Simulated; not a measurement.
```
Lattice dynamics of AgBr (model cell, started as NiAs type)
1.0
     4.26725    0.00000    0.00000
    -2.13363    3.69555    0.00000
     0.00000    0.00000    6.36265
Ag Br
2 2
Direct
  0.00000 0.00000 0.00000
  0.00000 0.00000 0.50000
  0.33333 0.66667 0.25000
  0.66667 0.33333 0.75000
# method: DFT PBE, scalar-relativistic, plane waves, PAW; PAW set soft_1
# program: unnamed code
# settings of one run: cutoff 420 eV, 9×9×6 k-mesh, 3×3×2 q-mesh, fixed occupations, PAW set soft 1
# cost: 6 runs, 17 min in all on 4 threads of Arm Neoverse V2, shared host (the runs of this entry)
# notes: The structure was built from a prototype and need not be the compound’s stable phase. The program’s warnings: phonon interpolation lacks quadrupole term. The program warns that the interpolation holds no quadrupole term, so branches close to Γ can be off in this crystal. The starting cell was built on a prototype and not taken from a measurement, so the phase need not exist. With the macroscopic field of the longitudinal modes the top of the zone-centre spectrum lies at 119 cm⁻¹, against 118 cm⁻¹ without it. With the field response the log warns that the k mesh is coarse for the force constants too, so the frequencies may not be converged. [rest of the remark cut]
# space group after relaxation (within 0.01 Å): P6_3/mmc
# volume per atom: 25.1 Å³
# gap on the k-mesh: 0.617 eV
# highest optical mode at the zone centre (no LO-TO term): 118 cm⁻¹
# top of the zone-centre spectrum with the field: 119 cm⁻¹
# lowest optical zone-centre mode: 41.0 cm⁻¹
# mean high-frequency dielectric constant: 5.94
# mean static dielectric constant: 21.0
# largest Born charge (third of the trace): 1.52 e
# lowest mode on the q mesh (acoustic modes at Γ apart): 21.7 cm⁻¹
# highest frequency on the path or at a solved wavevector: 125 cm⁻¹
# zero-point energy per atom: 12.2 meV
# heat capacity at 300 K: 24.7 J/(mol atoms K)
# vibrational entropy at 300 K: 57.1 J/(mol atoms K)
# Debye temperature (second moment): 136 K
# imaginary modes on the 3×3×2 q mesh: none
```

[Logs are printed without paths, hosts, clocks, repeated set-up lines and the standing remarks that a program may print on its own settings, such as how far it seeks lower states.]

[Hosts, paths, dates, database ids (printed as entryN), source tags and the programs' standing remarks are cut or masked in the printed files.]
